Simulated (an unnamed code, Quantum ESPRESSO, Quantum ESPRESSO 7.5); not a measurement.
# Fe(110), 4 layers, one monolayer of F on longbridge sites: capacitance across a vacuum gap

Wanted: the capacitance of Fe(110), 4 layers, one monolayer of F on longbridge sites by the effective screening medium.

Program: Quantum ESPRESSO 7.5. Level of theory: plane-wave DFT, PBE, GBRV ultrasoft pseudopotentials (geometry by the unnamed code with PAW datasets; geometry under PBE). Results are calculated unless marked as measured.

## (1) Set-up

The cell holds 5 atoms: 4 Fe and 1 F. Cell: a = 2.485 Å, b = 2.485 Å, c = 24.088 Å, α = 90.0°, β = 90.0°, γ = 70.5°. It derives from Fe. Vacuum lies along c.

## (2) Relaxation with the unnamed code

A relaxation in the unnamed code fixes the structure of this slab for the runs on it.

Input file input.yaml:

```yaml
crystal:
  lattice:
    - [2.029396462, -1.435, 0.0]
    - [2.029396462, 1.435, 0.0]
    - [0.0, 0.0, 24.088189386]
  atoms:
    - { symbol: Fe, position: [0.0, 0.0, 0.3238101409], spin: 2.5 }
    - { symbol: Fe, position: [0.5, 0.5, 0.4080587505], spin: 2.5 }
    - { symbol: Fe, position: [0.0, 0.0, 0.49230736], spin: 2.5 }
    - { symbol: Fe, position: [0.5, 0.5, 0.5765559695], spin: 2.5 }
    - { symbol: F, position: [0.0, 0.0, 0.627617916] }
magnetization:
  spin_polarized: true
kpoints:
  mp_grid: { grid: [12, 12, 1] }
hamiltonian:
  xc: pbe
scf:
  occupations: { method: fermi_dirac, width: 0.1 }
  convergence: { dr2_threshold: 1.0e-08 }
efield:
  axis: 3
  dipole_correction: true
  ramp_position: 0.97
  ramp_width: 0.04
relax:
  f_tol: 0.01
  constraints: [{ sites: [0, 1] }]
output:
  write_potential: true
  write_density: true
  volumetric_format: npy
```

Command:

```
> dft run input.yaml --threads 4 --pin off --max-ram 8192MiB --backend cpu --events-out ev --progress --plain --runs-dir out
```

Numbers of over 12 decimals in the logs are rounded to 6 here.

Output:

```text
Engine: dft, aarch64-unknown-linux-gnu
Pseudopotentials: kind: paw
Pseudopotential: Fe, paw, valence charge 16, recommended cutoff 420 eV (normal), Fe.paw
Pseudopotential: F, paw, valence charge 7, recommended cutoff 420 eV (normal), F.paw
Functional definition: PBE
  parameter kappa = 0.804
  parameter beta = 0.066725
  exchange = pbe_x(kappa = kappa, mu = beta*pi^2/3)
  correlation = pbe_c(beta = beta)
Crystal: 5 atoms, lattice volume = 140.298 Å³
Basis set: ecut = 420 eV, 2715 PW (Γ), exchange–correlation on 36×36×324 points (8 copies of the dense FFT grid, shifted against one another)
Bands: 49, of which v1, the nominal top of the filled ones, is band 36 counted from 1 (35 counted from 0)
Symmetry: 4 space group operations
k-points: 43 of 144
Non-local potential: Fe, projectors of the file, l = 0: 3, l = 1: 2, l = 2: 3, l = 3: 1
Non-local potential: F, projectors of the file, l = 0: 2, l = 1: 2, l = 2: 1
PAW form: soft (Blöchl's): semilocal exchange-correlation on the pseudo side does not see the compensation charge
PAW one-centre angular grid: Fe, 590 points (default); XC on 64 Gauss nodes
PAW one-centre angular grid: F, 110 points (default); XC on 64 Gauss nodes
Initial density: superposition of atomic densities (neutral atoms: chi_scale 0, normalization atom)
Starting moments: Σ|m| = 10 μB on 4 of 5 sites
Initial wavefunctions: pseudopotential atomic-orbital guess
Functional: x = pbe(κ = 0.804, μ = 0.219515), c = pbe(β = 0.066725)
SCF iter   1: F=—  HF=-18728.095188 eV  |F-HF|=—  |Δ(HF+E_count)|=         —  Δρ=5.02e-2 (↑2.53e-2 ↓5.02e-2)  dr2=8.31e0  dr2_m=6.82e-1  M=9.867 μB ∫|m|=9.972 μB  β_m=1.00  ethr=3.10e-3  p=-0.000 e·Å  D=-8.24e-6 V/Å  ΔV_dip=0.00 eV  dr2_dipole=3.37e-2  V_vac-E_F(+/−)=7.52/7.52 eV  ⟨swp⟩=11.5  Hψ=22199  notcnv=0  defer=64
Mixer restart at iter 1: flushing history
efield: sawtooth ramp at fractional position 0.9700 (set: `efield.ramp_position`, or a place that a band, a saddle search or an elastic batch's reference lends), width 0.0400; the density the first Hamiltonian is built on has a dipole p = -0.000 e·Å; the dipole correction subtracts the counter field D = -8.24e-6 V/Å, which shifts the + side's vacuum level by +0.00 eV against the − side's; the planar-averaged density in the ramp window peaks in size at 8.4e-6 e/Å³
preconditioner: auto → LDOS  [metal: Δε(μ)=0.007 eV  Ē_g=8.844 eV  σ=0.100 eV  W_gap=0.02  n_scr=18 (ndim 8)  ℏωp=19.6 eV  f_vac=0.573  D(μ)=4.71/eV (n_scr^D=18)]
spin=Collinear: LDOS preconditioning applied to the charge; magnetization (m = ρ↑ − ρ↓) channel mixes plain (no charge-response kernel on spin).
SCF iter   2: F=—  HF=-18726.710696 eV  |F-HF|=—  |Δ(HF+E_count)|=    1.38e0  Δρ=1.63e-2 (↑1.57e-2 ↓1.63e-2)  dr2=1.18e0  dr2_m=9.05e-2  M=9.953 μB ∫|m|=10.243 μB  β_m=0.35  ethr=3.10e-3  p=0.004 e·Å  D=5.80e-3 V/Å  ΔV_dip=-0.14 eV  dr2_dipole=9.94e-3  V_vac-E_F(+/−)=6.23/6.37 eV  ⟨swp⟩=2.8  Hψ=7767  notcnv=0  defer=186
density mixer auto → msr1: a metal under ldos (density of states about μ 2.43 of a free-electron gas's, 18 screened modes)
SCF iter   3: F=—  HF=-18727.714802 eV  |F-HF|=—  |Δ(HF+E_count)|=    1.00e0  Δρ=9.06e-3 (↑7.88e-3 ↓9.06e-3)  dr2=2.99e-1  dr2_m=2.59e-2  M=9.979 μB ∫|m|=10.336 μB  β_m=0.47  ethr=1.66e-3  p=-0.000 e·Å  D=-1.35e-4 V/Å  ΔV_dip=0.00 eV  dr2_dipole=2.16e-2  V_vac-E_F(+/−)=5.68/5.67 eV  ⟨swp⟩=3.0  Hψ=7406  notcnv=0  defer=190
SCF iter   4: F=—  HF=-18728.525325 eV  |F-HF|=—  |Δ(HF+E_count)|=         —  Δρ=1.16e-2 (↑1.16e-2 ↓9.11e-3)  dr2=2.07e-1  dr2_m=1.22e-1  M=10.385 μB ∫|m|=10.802 μB  β_m=0.47  ethr=4.22e-4  p=-0.022 e·Å  D=-2.87e-2 V/Å  ΔV_dip=0.69 eV  dr2_dipole=7.06e-2  V_vac-E_F(+/−)=5.79/5.10 eV  ⟨swp⟩=3.1  Hψ=7097  notcnv=0  defer=191
SCF iter   5: F=—  HF=-18728.615502 eV  |F-HF|=—  |Δ(HF+E_count)|=         —  Δρ=5.23e-3 (↑5.23e-3 ↓4.77e-3)  dr2=3.26e-2  dr2_m=2.94e-2  M=10.373 μB ∫|m|=10.799 μB  β_m=0.47  ethr=2.91e-4  p=-0.037 e·Å  D=-4.77e-2 V/Å  ΔV_dip=1.15 eV  dr2_dipole=1.40e-2  V_vac-E_F(+/−)=6.10/4.95 eV  ⟨swp⟩=2.5  Hψ=6453  notcnv=0  defer=191
SCF iter   6: F=—  HF=-18728.637292 eV  |F-HF|=—  |Δ(HF+E_count)|=   2.18e-2  Δρ=3.74e-3 (↑3.74e-3 ↓2.90e-3)  dr2=1.37e-2  dr2_m=1.32e-2  M=10.403 μB ∫|m|=10.833 μB  β_m=0.74  ethr=4.59e-5  p=-0.044 e·Å  D=-5.65e-2 V/Å  ΔV_dip=1.36 eV  dr2_dipole=6.60e-3  V_vac-E_F(+/−)=6.25/4.89 eV  ⟨swp⟩=2.2  Hψ=5980  notcnv=0  defer=185
SCF iter   7: F=—  HF=-18728.649916 eV  |F-HF|=—  |Δ(HF+E_count)|=   1.26e-2  Δρ=1.31e-3 (↑1.31e-3 ↓5.12e-4)  dr2=3.03e-3  dr2_m=3.80e-4  M=10.420 μB ∫|m|=10.862 μB  β_m=0.61  ethr=1.93e-5  p=-0.055 e·Å  D=-7.06e-2 V/Å  ΔV_dip=1.70 eV  dr2_dipole=7.24e-5  V_vac-E_F(+/−)=6.46/4.75 eV  ⟨swp⟩=2.6  Hψ=8394  notcnv=0  defer=199
SCF iter   8: F=—  HF=-18728.649756 eV  |F-HF|=—  |Δ(HF+E_count)|=   1.60e-4  Δρ=2.92e-4 (↑2.92e-4 ↓2.26e-4)  dr2=2.96e-4  dr2_m=3.80e-5  M=10.431 μB ∫|m|=10.873 μB  β_m=0.58  ethr=4.26e-6  p=-0.054 e·Å  D=-6.97e-2 V/Å  ΔV_dip=1.68 eV  dr2_dipole=4.11e-5  V_vac-E_F(+/−)=6.44/4.76 eV  ⟨swp⟩=2.8  Hψ=8383  notcnv=0  defer=194
SCF iter   9: F=—  HF=-18728.649800 eV  |F-HF|=—  |Δ(HF+E_count)|=   4.35e-5  Δρ=1.19e-4 (↑9.55e-5 ↓1.19e-4)  dr2=1.06e-5  dr2_m=1.27e-5  M=10.430 μB ∫|m|=10.874 μB  β_m=0.69  ethr=4.17e-7  p=-0.054 e·Å  D=-7.00e-2 V/Å  ΔV_dip=1.69 eV  dr2_dipole=2.24e-6  V_vac-E_F(+/−)=6.43/4.75 eV  ⟨swp⟩=2.7  Hψ=6570  notcnv=0  defer=195
SCF iter  10: F=—  HF=-18728.649819 eV  |F-HF|=—  |Δ(HF+E_count)|=   1.93e-5  Δρ=6.64e-5 (↑6.64e-5 ↓3.63e-5)  dr2=7.46e-6  dr2_m=1.37e-6  M=10.431 μB ∫|m|=10.875 μB  β_m=0.67  ethr=1.49e-8  p=-0.054 e·Å  D=-7.03e-2 V/Å  ΔV_dip=1.69 eV  dr2_dipole=1.32e-7  V_vac-E_F(+/−)=6.43/4.74 eV  ⟨swp⟩=3.1  Hψ=8348  notcnv=0  defer=195
SCF iter  11: F=—  HF=-18728.649820 eV  |F-HF|=—  |Δ(HF+E_count)|=   1.39e-6  Δρ=3.57e-5 (↑3.57e-5 ↓1.38e-5)  dr2=1.70e-6  dr2_m=4.37e-7  M=10.432 μB ∫|m|=10.876 μB  β_m=0.60  ethr=1.05e-8  p=-0.055 e·Å  D=-7.03e-2 V/Å  ΔV_dip=1.69 eV  dr2_dipole=1.10e-7  V_vac-E_F(+/−)=6.43/4.74 eV  ⟨swp⟩=2.2  Hψ=7060  notcnv=0  defer=195
SCF iter  12: F=—  HF=-18728.649820 eV  |F-HF|=—  |Δ(HF+E_count)|=   1.49e-7  Δρ=9.86e-6 (↑9.86e-6 ↓8.22e-6)  dr2=9.13e-8  dr2_m=8.73e-8  M=10.432 μB ∫|m|=10.876 μB  β_m=0.70  ethr=2.39e-9  p=-0.055 e·Å  D=-7.03e-2 V/Å  ΔV_dip=1.69 eV  dr2_dipole=5.60e-11  V_vac-E_F(+/−)=6.43/4.74 eV  ⟨swp⟩=3.1  Hψ=7808  notcnv=0  defer=195
[...]
preconditioner: auto → LDOS  [metal: Δε(μ)=0.018 eV  Ē_g=8.346 eV  σ=0.100 eV  W_gap=0.04  n_scr=12 (ndim 8)  ℏωp=19.6 eV  f_vac=0.582  D(μ)=3.93/eV (n_scr^D=16)]
spin=Collinear: LDOS preconditioning applied to the charge; magnetization (m = ρ↑ − ρ↓) channel mixes plain (no charge-response kernel on spin).
SCF iter   2: F=—  HF=-18728.779128 eV  |F-HF|=—  |Δ(HF+E_count)|=   4.14e-5  Δρ=1.02e-4 (↑1.02e-4 ↓9.20e-5)  dr2=6.36e-5  dr2_m=1.26e-6  M=10.424 μB ∫|m|=10.865 μB  β_m=0.32  ethr=3.14e-7  p=-0.089 e·Å  D=-1.15e-1 V/Å  ΔV_dip=2.78 eV  dr2_dipole=2.72e-5  V_vac-E_F(+/−)=7.51/4.73 eV  ⟨swp⟩=2.1  Hψ=6121  notcnv=0  defer=200
density mixer auto → msr1: a metal under ldos (density of states about μ 2.23 of a free-electron gas's, 18 screened modes)
SCF iter   3: F=—  HF=-18728.779124 eV  |F-HF|=—  |Δ(HF+E_count)|=   3.55e-6  Δρ=8.67e-5 (↑8.67e-5 ↓6.18e-5)  dr2=1.99e-5  dr2_m=3.27e-6  M=10.424 μB ∫|m|=10.865 μB  β_m=0.62  ethr=8.96e-8  p=-0.090 e·Å  D=-1.16e-1 V/Å  ΔV_dip=2.78 eV  dr2_dipole=6.73e-6  V_vac-E_F(+/−)=7.51/4.73 eV  ⟨swp⟩=1.8  Hψ=4843  notcnv=0  defer=200
SCF iter   4: F=—  HF=-18728.779128 eV  |F-HF|=—  |Δ(HF+E_count)|=   4.26e-6  Δρ=4.33e-5 (↑4.33e-5 ↓2.06e-5)  dr2=4.63e-6  dr2_m=4.01e-7  M=10.424 μB ∫|m|=10.865 μB  β_m=0.51  ethr=2.81e-8  p=-0.090 e·Å  D=-1.16e-1 V/Å  ΔV_dip=2.79 eV  dr2_dipole=8.82e-9  V_vac-E_F(+/−)=7.52/4.73 eV  ⟨swp⟩=2.4  Hψ=6409  notcnv=0  defer=200
SCF iter   5: F=—  HF=-18728.779127 eV  |F-HF|=—  |Δ(HF+E_count)|=   9.66e-7  Δρ=1.56e-5 (↑1.56e-5 ↓1.01e-5)  dr2=4.36e-7  dr2_m=1.77e-7  M=10.424 μB ∫|m|=10.865 μB  β_m=0.68  ethr=6.52e-9  p=-0.090 e·Å  D=-1.16e-1 V/Å  ΔV_dip=2.79 eV  dr2_dipole=7.77e-8  V_vac-E_F(+/−)=7.52/4.73 eV  ⟨swp⟩=2.9  Hψ=7348  notcnv=0  defer=200
SCF iter   6: F=—  HF=-18728.779128 eV  |F-HF|=—  |Δ(HF+E_count)|=   2.87e-7  Δρ=5.78e-6 (↑4.21e-6 ↓5.78e-6)  dr2=8.53e-8  dr2_m=2.50e-8  M=10.424 μB ∫|m|=10.865 μB  β_m=0.72  ethr=6.14e-10  p=-0.090 e·Å  D=-1.16e-1 V/Å  ΔV_dip=2.79 eV  dr2_dipole=1.32e-8  V_vac-E_F(+/−)=7.52/4.73 eV  ⟨swp⟩=2.3  Hψ=6129  notcnv=0  defer=200
SCF iter   7: F=—  HF=-18728.779128 eV  |F-HF|=—  |Δ(HF+E_count)|=   8.59e-8  Δρ=6.01e-6 (↑6.01e-6 ↓1.77e-6)  dr2=7.15e-8  dr2_m=1.48e-8  M=10.424 μB ∫|m|=10.865 μB  β_m=0.69  ethr=1.20e-10  p=-0.090 e·Å  D=-1.16e-1 V/Å  ΔV_dip=2.79 eV  dr2_dipole=1.87e-8  V_vac-E_F(+/−)=7.52/4.73 eV  ⟨swp⟩=2.9  Hψ=7789  notcnv=0  defer=200
SCF iter   8: F=—  HF=-18728.779128 eV  |F-HF|=—  |Δ(HF+E_count)|=  2.26e-10  Δρ=1.71e-6 (↑1.71e-6 ↓1.33e-6)  dr2=6.61e-8  dr2_m=8.36e-10  M=10.424 μB ∫|m|=10.865 μB  β_m=0.61  ethr=1.01e-10  p=-0.090 e·Å  D=-1.16e-1 V/Å  ΔV_dip=2.79 eV  dr2_dipole=1.44e-8  V_vac-E_F(+/−)=7.52/4.73 eV  ⟨swp⟩=2.0  Hψ=5791  notcnv=0  defer=200
SCF iter   9: F=—  HF=-18728.779128 eV  |F-HF|=—  |Δ(HF+E_count)|=   9.16e-9  Δρ=2.14e-6 (↑2.14e-6 ↓5.17e-7)  dr2=6.30e-9  dr2_m=1.75e-9  M=10.424 μB ∫|m|=10.865 μB  β_m=0.60  ethr=9.31e-11  p=-0.090 e·Å  D=-1.16e-1 V/Å  ΔV_dip=2.79 eV  dr2_dipole=6.33e-10  V_vac-E_F(+/−)=7.52/4.73 eV  ⟨swp⟩=2.0  Hψ=5295  notcnv=0  defer=200
SCF iter  10: F=—  HF=-18728.779128 eV  |F-HF|=—  |Δ(HF+E_count)|=   3.34e-9  Δρ=1.41e-6 (↑8.69e-7 ↓1.41e-6)  dr2=1.78e-8  dr2_m=1.46e-10  M=10.424 μB ∫|m|=10.865 μB  β_m=0.53  ethr=8.87e-12  p=-0.090 e·Å  D=-1.16e-1 V/Å  ΔV_dip=2.79 eV  dr2_dipole=1.45e-9  V_vac-E_F(+/−)=7.52/4.73 eV  ⟨swp⟩=3.0  Hψ=7183  notcnv=0  defer=200
SCF iter  11: F=-18728.779128 eV  HF=-18728.779128 eV  |F-HF|=6.62e-9  |Δ(HF+E_count)|=   1.09e-9  Δρ=8.10e-7 (↑6.16e-7 ↓8.10e-7)  dr2=6.54e-9  dr2_m=7.50e-11  M=10.424 μB ∫|m|=10.865 μB  ethr=8.87e-12  p=-0.090 e·Å  D=-1.16e-1 V/Å  ΔV_dip=2.79 eV  dr2_dipole=6.57e-10  V_vac-E_F(+/−)=7.52/4.73 eV  ⟨swp⟩=7.1  Hψ=23265  notcnv=0
SCF 4 converged in 11 iterations: F = -18728.779128 eV  dr2 = 6.54e-9
relax step   4: F+E_penalty+E_count = -18728.77912786 eV  Δ(F+E_penalty+E_count) = -7.516e-5 eV  max|allowed force component| = 5.782e-3 eV/Å  Δτ_max = 0.0038 Å  (11 SCF iters, accepted)
NSCF: frozen V_eff on 43 k-points
the band table was solved once a step of the walk had ended and its energy, with any forces and stress, was formed, with the checks that follow a solve (23447 applications of the Hamiltonian). They found nothing against the state; the energy, forces and stress were not computed again (output.eigenvalues in the input reference)
WARN: The output density's exchange-correlation potential varies sharply where the density is thin. Do not read a vacuum level from v_tot or v_xc, or from such a field of the output density. On a cell that repeats whose density bears no net charge and no dipole along the vacuum's axis use v_es (v_loc + v_h of the components); under efield.dipole_correction with no amplitude use v_es + v_field, which holds any externa [...]
SCF converged after 11 iterations
Magnetization: 10.4237 μB (40.7118 up, 30.2882 down)
Absolute magnetization: 10.8648 μB (∫|ρ↑−ρ↓|, with the PAW one-centre terms)
Spin contamination: 0.1746 ħ² per cell (⟨S²⟩ above its minimum at these occupations)
Per-site moments (μB) at R_I (Å): [(2.642776, 1.025266), (2.385253, 1.015777), (2.330230, 1.015777), (2.801131, 0.815554), (0.138951, 0.815554)]
Free energy (F): -18728.779128 eV
Harris-Foulkes:  -18728.779128 eV  (|F-HF|=6.62e-9)
Internal energy: -18728.648304 eV  (E = F + TS)
E sigma→0 (E₀):  -18728.713716 eV
Entropy (-TS):   -0.130824 eV (-26.165 meV/atom)
Fermi energy:    2.558550 eV
Dipole field:    D = -0.115767 V/Å  (p = -0.089759 e·Å, saw-weighted, corrected)
Work function:   Φ+ = 7.5206 eV   Φ− = 4.7319 eV
Levels:          The Fermi level and band energies are counted from a zero that moves with the ramp; work functions are not
--- Per-component energies (eV) ---
  E_band       = -1923.494552
  E_kinetic    = 1600.006945
  E_local      = -136240.056354  (includes V_loc(G=0)·N_el)
  E_nonlocal   = 959.100439
  E_hartree    = 66867.815448
  E_xc         = -546.975897
  E_vxc        = -703.593013  (∫ρ·V_xc dr)
  E_paw        = -5671.411121  (= ΣΔE_a)
  E_vpaw       = -1270.151887  (= ΣTr[D̂ρ^β])
  E_aug_tail   = 0.005318  (compensation charges beyond the density's cutoff)
  E_efield     = 0.005196  (sawtooth field / dipole correction)
  E_vefield    = -4.449783  (∫n·V_field dr)
  E_ewald      = 54302.861723
  E_smearing   = -0.130824  (= −TS)
  E_closure    = 0.000000  (closes the sum)
  Σ components = -18728.779128   (vs F -18728.779128, Δ=0.00e0)
--- Forces (eV/Å), atoms counted from 1 ---
  atom   1  Fe     0.00000000     0.00000000     0.24213779
  atom   2  Fe     0.00000000     0.00000000    -0.24162778
  atom   3  Fe     0.00000000     0.00000000    -0.00525314
  atom   4  Fe     0.00000000     0.00000000     0.00578235
  atom   5  F      0.00000000     0.00000000    -0.00104550
  max |Σ_I F_I| component: 6.28e-6 eV/Å
--- Band table (eV; the first three rows and the last of 86) ---
  k-point 0 ↑: bands = [... 32 lower, 0.7730, 0.8556, 1.2142, 1.2994, 1.3385, 1.4160, 1.4438, 1.4852, ... 9 higher]
  k-point 1 ↑: bands = [... 32 lower, 0.7059, 0.8646, 1.1830, 1.2433, 1.3114, 1.3531, 1.4279, 1.4945, ... 9 higher]
  k-point 2 ↑: bands = [... 32 lower, 0.7459, 0.8895, 0.9948, 1.1995, 1.2972, 1.3708, 1.4352, 1.5304, ... 9 higher]
  k-point 42 ↓: bands = [... 32 lower, 3.9702, 3.9762, 4.7264, 4.8280, 4.8286, 4.9939, 5.1308, 5.1458, ... 9 higher]
--- Relaxed structure (4 steps of the walk, 4 accepted, 0 SCFs on fresh bases) ---
  F+E_penalty+E_count = -18728.77912786 eV   max|allowed force component| = 5.782e-3 eV/Å
  atoms:
    - { symbol: Fe, position: [0.0, 0.0, 0.323810] }
    - { symbol: Fe, position: [0.5, 0.5, 0.408059] }
    - { symbol: Fe, position: [0.0, 0.0, 0.491135] }
    - { symbol: Fe, position: [0.5, 0.5, 0.575100] }
    - { symbol: F, position: [0.0, 0.0, 0.631561] }
```

Elapsed: 73 s, on 4 threads of Arm Neoverse V2, shared host; peak memory 0.73 GiB.

Step by step:

```csv
step,energy less that of the first step (eV),largest force component (eV/Å)
1,0.0000,2.0391
2,-0.0941,1.0386
3,-0.1292,0.0534
4,-0.1293,0.0058
```

Forces are held to the 4 operations that the run works with; a distortion that breaks them can't arise in this run.

The atoms that moved most (Å):

```csv
atom,dx,dy,dz,length
F5,0.000,0.000,0.095,0.095
Fe4,0.000,0.000,-0.035,0.035
Fe3,0.000,0.000,-0.028,0.028
```

The relaxed structure:

```xyz
5
Lattice="2.0294 -1.4350 0.0000 2.0294 1.4350 0.0000 0.0000 0.0000 24.0882" Properties=species:S:1:pos:R:3
Fe    0.0000    0.0000    7.8000
Fe    2.0294    0.0000    9.8294
Fe    0.0000    0.0000   11.8306
Fe    2.0294    0.0000   13.8531
F     0.0000    0.0000   15.2132
```

The relaxation lowers the energy by 26 meV an atom. Held were the atoms numbered 1 and 2; the forces quoted are those on the free ones.

This step gave:

```
free energy                     : -18728.7791 eV
energy at zero smearing         : -18728.7137 eV
smearing term TS                : 0.1308 eV
Fermi energy                    : 2.559 eV
magnetization                   : 10.42 μB
absolute magnetization          : 10.86 μB
site moments                    : 2.643, 2.385, 2.330, 2.801, 0.1390 μB
symmetry operations             : 4
work function of the upper face : 7.521 eV
work function of the lower face : 4.732 eV
dipole along the normal         : -0.08976 e·Å
```

[end of part 1 of 7]

[Logs are printed without paths, hosts, clocks, repeated set-up lines and the standing remarks that a program may print on its own settings, such as how far it seeks lower states.]

[Hosts, paths, dates, database ids (printed as entryN), source tags and the programs' standing remarks are cut or masked in the printed files.]

[Maps of the electrostatic potential energy from the unnamed code leave out the sawtooth potential of an applied field or a dipole correction, so their vacuum need not be flat; planar profiles and work functions include it.]
